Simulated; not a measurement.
# OH on Al(111): change of the work function, part 3 of 5

Aim: the work function of Al(111) at several coverages of OH (hcp site), and the dipole that each adsorbate carries.

Plane-wave DFT, PBE, built-in PAW (the session's first sound run).

So far, work function, upper face (eV): step 2 (the clean slab) 4.02.

## Step 3: Adsorbate added, k-mesh 3×3×1, coverage 0.0625 ML (continued)

Running mean over 2.338 Å of the planar mean; the ramp of the sawtooth is left out. The electron's electrostatic potential energy less the Fermi level by z:

```
z (Å)  electron's electrostatic potential energy less the Fermi level (eV)
  3.5                                                                 4.03
  4.0                                                                 4.03
  4.5                                                                 4.03
  5.0                                                                 4.02
  5.5                                                                 4.00
  6.0                                                                 3.93
  6.5                                                                 3.70
  7.0                                                                 2.93
  7.5                                                                 1.00
  8.0                                                                -1.36
  8.5                                                                -3.48
  9.0                                                                -4.40
  9.5                                                                -4.55
 10.0                                                                -4.57
 10.5                                                                -4.60
 11.0                                                                -4.60
 11.5                                                                -4.64
 12.0                                                                -4.76
 12.5                                                                -4.78
 13.0                                                                -4.75
 13.5                                                                -4.64
 14.0                                                                -4.61
 14.5                                                                -4.60
 15.0                                                                -4.60
 15.5                                                                -4.60
 16.0                                                                -4.53
 16.5                                                                -3.65
 17.0                                                                -1.59
 17.5                                                                0.682
 18.0                                                                 2.49
 18.5                                                                 3.26
 19.0                                                                 3.51
 19.5                                                                 3.60
 20.0                                                                 3.63
 20.5                                                                 3.64
 21.0                                                                 3.64
 21.5                                                                 3.65
 22.0                                                                 3.65
 22.5                                                                 3.65
 23.0                                                                 3.65
 23.5                                                                 3.65
```

The relaxation took 6 steps and lowered the energy by 0.68 eV; the largest force on the free atoms ends at 0.0029 eV/Å.

The covered face has 3.65 eV, -0.37 eV against the clean one; the bare back face has moved by +0.01 eV, a measure of how thin the slab is.

## Step 4: Adsorbate added, k-mesh 4×4×1, coverage 0.111 ML

System of this step: OH/Al(111). The cell holds 38 atoms: 36 Al, 1 O and 1 H. Cell: a = 8.591 Å, b = 8.591 Å, c = 26.811 Å, α = 90.0°, β = 90.0°, γ = 60.0°. Vacuum lies along c.

Another coverage, to see how the dipoles act on each other as their distance changes.

The input, input.yaml:

```yaml
crystal:
  lattice:
    - [8.5913473915, 0.0, 0.0]
    - [4.2956736957, 7.4403250937, 0.0]
    - [0.0, 0.0, 26.8110969035]
  atoms:
    - { symbol: Al, position: [0.0, 0.0, 0.3356819019] }
    - { symbol: Al, position: [0.1111111111, 0.1111111111, 0.4228946183] }
    - { symbol: Al, position: [0.2222222222, 0.2222222222, 0.508146303] }
    - { symbol: Al, position: [0.0, 0.0, 0.5951831211] }
    - { symbol: Al, position: [0.0, 0.3333333333, 0.3356819019] }
    - { symbol: Al, position: [0.1111111111, 0.4444444444, 0.4228946183] }
    - { symbol: Al, position: [0.2222222222, 0.5555555556, 0.508146303] }
    - { symbol: Al, position: [0.0, 0.3333333333, 0.5951831211] }
    - { symbol: Al, position: [0.0, 0.6666666667, 0.3356819019] }
    - { symbol: Al, position: [0.1111111111, 0.7777777778, 0.4228946183] }
    - { symbol: Al, position: [0.2222222222, 0.8888888889, 0.508146303] }
    - { symbol: Al, position: [0.0, 0.6666666667, 0.5951831211] }
    - { symbol: Al, position: [0.3333333333, 0.0, 0.3356819019] }
    - { symbol: Al, position: [0.4444444444, 0.1111111111, 0.4228946183] }
    - { symbol: Al, position: [0.5555555556, 0.2222222222, 0.508146303] }
    - { symbol: Al, position: [0.3333333333, 0.0, 0.5951831211] }
    - { symbol: Al, position: [0.3333333333, 0.3333333333, 0.3356819019] }
    - { symbol: Al, position: [0.4444444444, 0.4444444444, 0.4228946183] }
    - { symbol: Al, position: [0.5555555556, 0.5555555556, 0.508146303] }
    - { symbol: Al, position: [0.3333333333, 0.3333333333, 0.5951831211] }
    - { symbol: Al, position: [0.3333333333, 0.6666666667, 0.3356819019] }
    - { symbol: Al, position: [0.4444444444, 0.7777777778, 0.4228946183] }
    - { symbol: Al, position: [0.5555555556, 0.8888888889, 0.508146303] }
    - { symbol: Al, position: [0.3333333333, 0.6666666667, 0.5951831211] }
    - { symbol: Al, position: [0.6666666667, 0.0, 0.3356819019] }
    - { symbol: Al, position: [0.7777777778, 0.1111111111, 0.4228946183] }
    - { symbol: Al, position: [0.8888888889, 0.2222222222, 0.508146303] }
    - { symbol: Al, position: [0.6666666667, 0.0, 0.5951831211] }
    - { symbol: Al, position: [0.6666666667, 0.3333333333, 0.3356819019] }
    - { symbol: Al, position: [0.7777777778, 0.4444444444, 0.4228946183] }
    - { symbol: Al, position: [0.8888888889, 0.5555555556, 0.508146303] }
    - { symbol: Al, position: [0.6666666667, 0.3333333333, 0.5951831211] }
    - { symbol: Al, position: [0.6666666667, 0.6666666667, 0.3356819019] }
    - { symbol: Al, position: [0.7777777778, 0.7777777778, 0.4228946183] }
    - { symbol: Al, position: [0.8888888889, 0.8888888889, 0.508146303] }
    - { symbol: Al, position: [0.6666666667, 0.6666666667, 0.5951831211] }
    - { symbol: O, position: [0.2222222222, 0.2222222222, 0.6277660688] }
    - { symbol: H, position: [0.2222222222, 0.2222222222, 0.6643180981] }
kpoints:
  mp_grid: { grid: [4, 4, 1] }
hamiltonian:
  xc: pbe
scf:
  occupations: { method: fermi_dirac, width: 0.1 }
  convergence: { dr2_threshold: 1.0e-08 }
efield:
  axis: 3
  dipole_correction: true
  ramp_position: 0.97
  ramp_width: 0.06
relax:
  f_tol: 0.02
  max_steps: 60
  constraints:
    - { sites: [0, 1, 4, 5, 8, 9, 12, 13, 16, 17, 20, 21, 24, 25, 28, 29, 32, 33] }
output:
  bader: true
  write_potential: true
  write_density: true
  volumetric_format: npy
```

Command:

```bash
> dft run input.yaml --threads 4 --pin off --max-ram 6144MiB --backend cpu --events-out ev --progress --plain --runs-dir out
```

Numbers of over 12 decimals in the logs are rounded to 6 here.

What it wrote:

```text
[...]
Crystal: 38 atoms, lattice volume = 1713.830 Å³
Basis set: ecut = 420 eV, 33479 PW (Γ), exchange–correlation on 120×120×360 points (8 copies of the dense FFT grid, shifted against one another)
Bands: 96, of which v1, the nominal top of the filled ones, is band 58 counted from 1 (57 counted from 0)
Symmetry: 6 space group operations
[...]
k-points: 4 of 16 (time reversal used)
[...]
SCF iter   1: F=—  HF=-19926.786875 eV  |F-HF|=—  |Δ(HF+E_count)|=         —  Δρ=1.90e-3  dr2=1.10e0  ethr=1.77e-3  p=0.101 e·Å  D=1.07e-2 V/Å  ΔV_dip=-0.29 eV  dr2_dipole=1.48e-1  V_vac-E_F(+/−)=3.66/3.94 eV  ⟨swp⟩=16.8  Hψ=2667  notcnv=0  defer=10
[...]
SCF iter   8: F=-19926.715433 eV  HF=-19926.715433 eV  |F-HF|=1.15e-8  |Δ(HF+E_count)|=   6.27e-8  Δρ=2.86e-7  dr2=5.53e-9  ethr=8.70e-12  p=0.237 e·Å  D=2.50e-2 V/Å  ΔV_dip=-0.67 eV  dr2_dipole=4.18e-10  V_vac-E_F(+/−)=3.36/4.03 eV  ⟨swp⟩=10.8  Hψ=2584  notcnv=0
SCF 1 converged in 8 iterations: F = -19926.715433 eV  dr2 = 5.53e-9
[...]
relax step   1: F+E_penalty+E_count = -19926.71543318 eV  Δ(F+E_penalty+E_count) = +0.000e0 eV  max|allowed force component| = 2.741e0 eV/Å  Δτ_max = 0.0000 Å  (8 SCF iters, accepted)
[...]
SCF iter   8: F=-19927.054934 eV  HF=-19927.054934 eV  |F-HF|=7.26e-9  |Δ(HF+E_count)|=   5.55e-8  Δρ=2.08e-7  dr2=2.17e-9  ethr=8.70e-12  p=0.239 e·Å  D=2.53e-2 V/Å  ΔV_dip=-0.68 eV  dr2_dipole=6.72e-11  V_vac-E_F(+/−)=3.36/4.04 eV  ⟨swp⟩=10.2  Hψ=2398  notcnv=0
SCF 2 converged in 8 iterations: F = -19927.054934 eV  dr2 = 2.17e-9
[...]
relax step   2: F+E_penalty+E_count = -19927.05493352 eV  Δ(F+E_penalty+E_count) = -3.395e-1 eV  max|allowed force component| = 2.068e0 eV/Å  Δτ_max = 0.0676 Å  (8 SCF iters, accepted)
SCF iter   1: F=—  HF=-19927.425166 eV  |F-HF|=—  |Δ(HF+E_count)|=         —  Δρ=6.84e-3  dr2=5.74e-1  ethr=2.09e-3  p=0.239 e·Å  D=2.53e-2 V/Å  ΔV_dip=-0.68 eV  dr2_dipole=4.34e-2  V_vac-E_F(+/−)=3.37/4.05 eV  ⟨swp⟩=4.0  Hψ=1347  notcnv=0  defer=14
[...]
SCF iter   9: F=-19927.290611 eV  HF=-19927.290611 eV  |F-HF|=1.48e-9  |Δ(HF+E_count)|=   3.40e-8  Δρ=1.27e-7  dr2=4.35e-10  ethr=8.70e-12  p=0.241 e·Å  D=2.54e-2 V/Å  ΔV_dip=-0.68 eV  dr2_dipole=1.38e-11  V_vac-E_F(+/−)=3.35/4.03 eV  ⟨swp⟩=10.8  Hψ=2472  notcnv=0
SCF 3 converged in 9 iterations: F = -19927.290611 eV  dr2 = 4.35e-10
[...]
relax step   3: F+E_penalty+E_count = -19927.29061134 eV  Δ(F+E_penalty+E_count) = -2.357e-1 eV  max|allowed force component| = 2.285e0 eV/Å  Δτ_max = 0.2000 Å  (9 SCF iters, accepted)
[...]
relax step   4: F+E_penalty+E_count = -19927.38418204 eV  Δ(F+E_penalty+E_count) = -9.357e-2 eV  max|allowed force component| = 9.026e-2 eV/Å  Δτ_max = 0.1664 Å  (8 SCF iters, accepted)
[...]
relax step   5: F+E_penalty+E_count = -19927.38513343 eV  Δ(F+E_penalty+E_count) = -9.514e-4 eV  max|allowed force component| = 2.069e-2 eV/Å  Δτ_max = 0.0119 Å  (6 SCF iters, accepted)
SCF iter   1: F=—  HF=-19927.385699 eV  |F-HF|=—  |Δ(HF+E_count)|=         —  Δρ=2.85e-4  dr2=7.41e-4  ethr=2.32e-6  p=0.237 e·Å  D=2.50e-2 V/Å  ΔV_dip=-0.67 eV  dr2_dipole=2.80e-5  V_vac-E_F(+/−)=3.35/4.03 eV  ⟨swp⟩=3.0  Hψ=932  notcnv=0  defer=20
[...]
SCF iter   6: F=-19927.385193 eV  HF=-19927.385193 eV  |F-HF|=4.89e-9  |Δ(HF+E_count)|=   4.90e-8  Δρ=1.99e-7  dr2=1.00e-9  ethr=8.70e-12  p=0.238 e·Å  D=2.51e-2 V/Å  ΔV_dip=-0.67 eV  dr2_dipole=3.85e-11  V_vac-E_F(+/−)=3.35/4.02 eV  ⟨swp⟩=10.5  Hψ=2482  notcnv=0
SCF 6 converged in 6 iterations: F = -19927.385193 eV  dr2 = 1.00e-9
relax step   6: F+E_penalty+E_count = -19927.38519299 eV  Δ(F+E_penalty+E_count) = -5.956e-5 eV  max|allowed force component| = 6.215e-3 eV/Å  Δτ_max = 0.0078 Å  (6 SCF iters, accepted)
[...]
SCF converged after 6 iterations
Free energy (F): -19927.385193 eV
[...]
Internal energy: -19926.835187 eV  (E = F + TS)
E sigma→0 (E₀):  -19927.110190 eV
Entropy (-TS):   -0.550006 eV (-14.474 meV/atom)
Fermi energy:    0.466640 eV
Dipole field:    D = 0.025090 V/Å  (p = 0.237634 e·Å, saw-weighted, corrected)
Work function:   Φ+ = 3.3521 eV   Φ− = 4.0248 eV
[...]
--- Forces (eV/Å), atoms counted from 1 ---
  atom   1  Al     0.03650887     0.02107841     0.00089720
  atom   2  Al     0.06212844     0.03586987     0.02940044
  atom   3  Al     0.00000000     0.00000000     0.00150246
  atom   4  Al     0.00041839     0.00024156     0.00052032
  atom   5  Al     0.03813191    -0.02201547    -0.00063370
  atom   6  Al     0.00000000    -0.07173974     0.02940044
  atom   7  Al     0.00099173     0.00039310    -0.00062141
  atom   8  Al    -0.00538237     0.00310751    -0.00024272
  atom   9  Al     0.00000000    -0.04215681     0.00089720
  atom  10  Al     0.04199087    -0.02424344    -0.01512823
  atom  11  Al     0.00015543    -0.00105541    -0.00062141
  atom  12  Al     0.00000000    -0.00048311     0.00052032
  atom  13  Al    -0.00000000     0.04403094    -0.00063370
  atom  14  Al    -0.06212844     0.03586987     0.02940044
  atom  15  Al     0.00083630     0.00066231    -0.00062141
  atom  16  Al     0.00000000    -0.00621502    -0.00024272
  atom  17  Al    -0.03813191    -0.02201547    -0.00063370
  atom  18  Al    -0.02952877    -0.01704844    -0.03266976
  atom  19  Al     0.00000000    -0.00000000    -0.00116108
  atom  20  Al     0.00538237     0.00310751    -0.00024272
  atom  21  Al    -0.00622958     0.00359665     0.01870740
  atom  22  Al    -0.00000000     0.03409688    -0.03266976
  atom  23  Al    -0.00015543    -0.00105541    -0.00062141
  atom  24  Al     0.00039304    -0.00022692     0.00014990
  atom  25  Al    -0.03650887     0.02107841     0.00089720
  atom  26  Al    -0.00000000     0.04848687    -0.01512823
  atom  27  Al    -0.00083630     0.00066231    -0.00062141
  atom  28  Al    -0.00041839     0.00024156     0.00052032
  atom  29  Al     0.00000000    -0.00719330     0.01870740
  atom  30  Al     0.02952877    -0.01704844    -0.03266976
  atom  31  Al    -0.00099173     0.00039310    -0.00062141
  atom  32  Al    -0.00000000     0.00045384     0.00014990
  atom  33  Al     0.00622958     0.00359665     0.01870740
  atom  34  Al    -0.04199087    -0.02424344    -0.01512823
  atom  35  Al    -0.00000000    -0.00000000     0.00037746
  atom  36  Al    -0.00039304    -0.00022692     0.00014990
  atom  37  O     -0.00000000     0.00000000     0.00064033
  atom  38  H      0.00000000     0.00000000    -0.00063690
  max |Σ_I F_I| component: 3.68e-6 eV/Å
--- Band table (eV) ---
  k-point 0: bands = [... 54 lower, -0.0860, 0.0204, 0.0744, 0.0744, 0.0889, 0.2301, 0.2301, 0.3995, ... 34 higher]
  k-point 1: bands = [... 54 lower, 0.1329, 0.2035, 0.2062, 0.2911, 0.2960, 0.3899, 0.5592, 0.7081, ... 34 higher]
  k-point 2: bands = [... 54 lower, 0.4952, 0.5857, 0.6119, 0.6430, 0.6885, 0.7549, 0.8841, 0.9471, ... 34 higher]
  k-point 3: bands = [... 54 lower, 0.2069, 0.4880, 0.5620, 0.5796, 0.8225, 0.8881, 0.9289, 1.0419, ... 34 higher]
--- Relaxed structure (6 steps of the walk, 6 accepted, 0 SCFs on fresh bases) ---
  F+E_penalty+E_count = -19927.38519299 eV   max|allowed force component| = 6.215e-3 eV/Å
  atoms:
    - { symbol: Al, position: [-1.1111144046748504e-11, -1.111114404674851e-11, 0.3356819019] }
    - { symbol: Al, position: [0.111111, 0.111111, 0.422895] }
    - { symbol: Al, position: [0.222222, 0.222222, 0.510886] }
    - { symbol: Al, position: [-0.00104493, -0.00104493, 0.593499] }
    - { symbol: Al, position: [2.2222140794170286e-11, 0.333333, 0.3356819019] }
    - { symbol: Al, position: [0.111111, 0.444444, 0.422895] }
    - { symbol: Al, position: [0.222961, 0.554927, 0.507786] }
    - { symbol: Al, position: [-0.0058875, 0.336277, 0.596057] }
    - { symbol: Al, position: [-1.1111223052751029e-11, 0.666667, 0.3356819019] }
    - { symbol: Al, position: [0.111111, 0.777778, 0.422895] }
    - { symbol: Al, position: [0.222961, 0.888779, 0.507786] }
    - { symbol: Al, position: [-0.00104493, 0.668757, 0.593499] }
    - { symbol: Al, position: [0.333333, 2.2222192044597188e-11, 0.3356819019] }
    - { symbol: Al, position: [0.444444, 0.111111, 0.422895] }
    - { symbol: Al, position: [0.554927, 0.222961, 0.507786] }
    - { symbol: Al, position: [0.336277, -0.0058875, 0.596057] }
    - { symbol: Al, position: [0.333333, 0.333333, 0.3356819019] }
    - { symbol: Al, position: [0.444444, 0.444444, 0.422895] }
    - { symbol: Al, position: [0.555556, 0.555556, 0.509421] }
    - { symbol: Al, position: [0.336277, 0.336277, 0.596057] }
    - { symbol: Al, position: [0.333333, 0.666667, 0.3356819019] }
    - { symbol: Al, position: [0.444444, 0.777778, 0.422895] }
    - { symbol: Al, position: [0.554927, 0.888779, 0.507786] }
    - { symbol: Al, position: [0.333069, 0.666799, 0.596537] }
    - { symbol: Al, position: [0.666667, -1.111114404674851e-11, 0.3356819019] }
    - { symbol: Al, position: [0.777778, 0.111111, 0.422895] }
    - { symbol: Al, position: [0.888779, 0.222961, 0.507786] }
    - { symbol: Al, position: [0.668757, -0.00104493, 0.593499] }
    - { symbol: Al, position: [0.666667, 0.333333, 0.3356819019] }
    - { symbol: Al, position: [0.777778, 0.444444, 0.422895] }
    - { symbol: Al, position: [0.888779, 0.554927, 0.507786] }
    - { symbol: Al, position: [0.666799, 0.333069, 0.596537] }
    - { symbol: Al, position: [0.666667, 0.666667, 0.3356819019] }
    - { symbol: Al, position: [0.777778, 0.777778, 0.422895] }
    - { symbol: Al, position: [0.888889, 0.888889, 0.507892] }
    - { symbol: Al, position: [0.666799, 0.666799, 0.596537] }
    - { symbol: O, position: [0.222222, 0.222222, 0.642623] }
    - { symbol: H, position: [0.222222, 0.222222, 0.679209] }
--- Bader charges: 38 sites ---
  site symbol  charge [e]  shift [e]
     0     Al      0.0277     0.0000
     1     Al     -0.0203     0.0000
     2     Al     -0.0111     0.0000
     3     Al     -0.0763     0.0000
     4     Al      0.0160     0.0000
     5     Al     -0.0203     0.0000
     6     Al     -0.0050     0.0000
     7     Al      0.3743     0.0004
     8     Al      0.0277     0.0000
     9     Al     -0.0328     0.0000
    10     Al     -0.0050     0.0000
    11     Al     -0.0763     0.0000
    12     Al      0.0160     0.0000
    13     Al     -0.0203     0.0000
    14     Al     -0.0050     0.0000
    15     Al      0.3743     0.0004
    16     Al      0.0160     0.0000
    17     Al     -0.0203     0.0000
    18     Al     -0.0033     0.0000
    19     Al      0.3743     0.0004
    20     Al      0.0258     0.0000
    21     Al     -0.0203     0.0000
    22     Al     -0.0050     0.0000
    23     Al      0.0537     0.0001
    24     Al      0.0277     0.0000
    25     Al     -0.0329     0.0000
    26     Al     -0.0050     0.0000
    27     Al     -0.0763     0.0000
    28     Al      0.0258     0.0000
    29     Al     -0.0204     0.0000
    30     Al     -0.0050     0.0000
    31     Al      0.0538     0.0001
    32     Al      0.0258     0.0000
    33     Al     -0.0329     0.0000
    34     Al      0.0201     0.0000
    35     Al      0.0538     0.0001
    36      O     -1.5789     0.0025
    37      H      0.5599     0.0016
  estimated error of the sums over rays = 5.2e-4 e
```

Wall time 4.7 min (4 threads of Intel Xeon Platinum 8259CL at 2.50GHz (Skylake/Cascade Lake), shared host); peak memory 3.1 GiB.

The steps of the relaxation:

```
step  energy less that of the first step (eV)  largest force component (eV/Å)
   1                                   0.0000                          2.7407
   2                                  -0.3395                          2.0682
   3                                  -0.5752                          2.2852
   4                                  -0.6687                          0.0903
   5                                  -0.6697                          0.0207
   6                                  -0.6698                          0.0062
```

Forces are held to the 6 operations that the run works with; a distortion that breaks them can't arise in this run.

The atoms that moved most (Å):

```csv
atom,dx,dy,dz,length
H38,0.000,0.000,0.399,0.399
O37,0.000,0.000,0.398,0.398
Al3,0.000,0.000,0.073,0.073
Al8,-0.038,0.022,0.023,0.050
Al16,0.000,-0.044,0.023,0.050
Al20,0.038,0.022,0.023,0.050
Al4,-0.013,-0.008,-0.045,0.048
Al12,0.000,0.016,-0.045,0.048
```

The relaxed structure:

```cif
data_structure
_symmetry_space_group_name_H-M 'P 1'
_symmetry_Int_Tables_number 1
_cell_length_a 8.5913
_cell_length_b 8.5913
_cell_length_c 26.8111
_cell_angle_alpha 90.000
_cell_angle_beta 90.000
_cell_angle_gamma 60.000
_cell_volume 1713.83
loop_
_atom_site_label
_atom_site_type_symbol
_atom_site_fract_x
_atom_site_fract_y
_atom_site_fract_z
_atom_site_occupancy
Al1 Al 0.00000 0.00000 0.33568 1
Al2 Al 0.11111 0.11111 0.42289 1
Al3 Al 0.22222 0.22222 0.51089 1
Al4 Al 0.99896 0.99896 0.59350 1
Al5 Al 0.00000 0.33333 0.33568 1
Al6 Al 0.11111 0.44444 0.42289 1
Al7 Al 0.22296 0.55493 0.50779 1
Al8 Al 0.99411 0.33628 0.59606 1
Al9 Al 0.00000 0.66667 0.33568 1
Al10 Al 0.11111 0.77778 0.42289 1
Al11 Al 0.22296 0.88878 0.50779 1
Al12 Al 0.99896 0.66876 0.59350 1
Al13 Al 0.33333 0.00000 0.33568 1
Al14 Al 0.44444 0.11111 0.42289 1
Al15 Al 0.55493 0.22296 0.50779 1
Al16 Al 0.33628 0.99411 0.59606 1
Al17 Al 0.33333 0.33333 0.33568 1
Al18 Al 0.44444 0.44444 0.42289 1
Al19 Al 0.55556 0.55556 0.50942 1
Al20 Al 0.33628 0.33628 0.59606 1
Al21 Al 0.33333 0.66667 0.33568 1
Al22 Al 0.44444 0.77778 0.42289 1
Al23 Al 0.55493 0.88878 0.50779 1
Al24 Al 0.33307 0.66680 0.59654 1
Al25 Al 0.66667 0.00000 0.33568 1
Al26 Al 0.77778 0.11111 0.42289 1
Al27 Al 0.88878 0.22296 0.50779 1
Al28 Al 0.66876 0.99896 0.59350 1
Al29 Al 0.66667 0.33333 0.33568 1
Al30 Al 0.77778 0.44444 0.42289 1
Al31 Al 0.88878 0.55493 0.50779 1
Al32 Al 0.66680 0.33307 0.59654 1
Al33 Al 0.66667 0.66667 0.33568 1
Al34 Al 0.77778 0.77778 0.42289 1
Al35 Al 0.88889 0.88889 0.50789 1
Al36 Al 0.66680 0.66680 0.59654 1
O37 O 0.22222 0.22222 0.64262 1
H38 H 0.22222 0.22222 0.67921 1
```

Numbers from this step:

- energy at zero smearing: -19927.1102 eV
- work function, upper face: 3.352 eV
- work function, lower face: 4.025 eV
- dipole along the normal: 0.2376 e·Å
- step between the vacuum levels: -0.6727 eV

The relaxation took 6 steps and lowered the energy by 0.67 eV; the largest force on the free atoms ends at 0.0062 eV/Å.

The covered face has 3.35 eV, -0.67 eV against the clean one; the bare back face has moved by +0.01 eV, a measure of how thin the slab is.

(Continued in part 4 of 5.)

[Logs are printed without paths, hosts, clocks, repeated set-up lines and the standing remarks that a program may print on its own settings, such as how far it seeks lower states.]

[Hosts, paths, dates, database ids (printed as entryN), source tags and the programs' standing remarks are cut or masked in the printed files.]

[Maps of the electrostatic potential energy from the program leave out the sawtooth potential of an applied field or a dipole correction, so their vacuum need not be flat; planar profiles and work functions include it.]
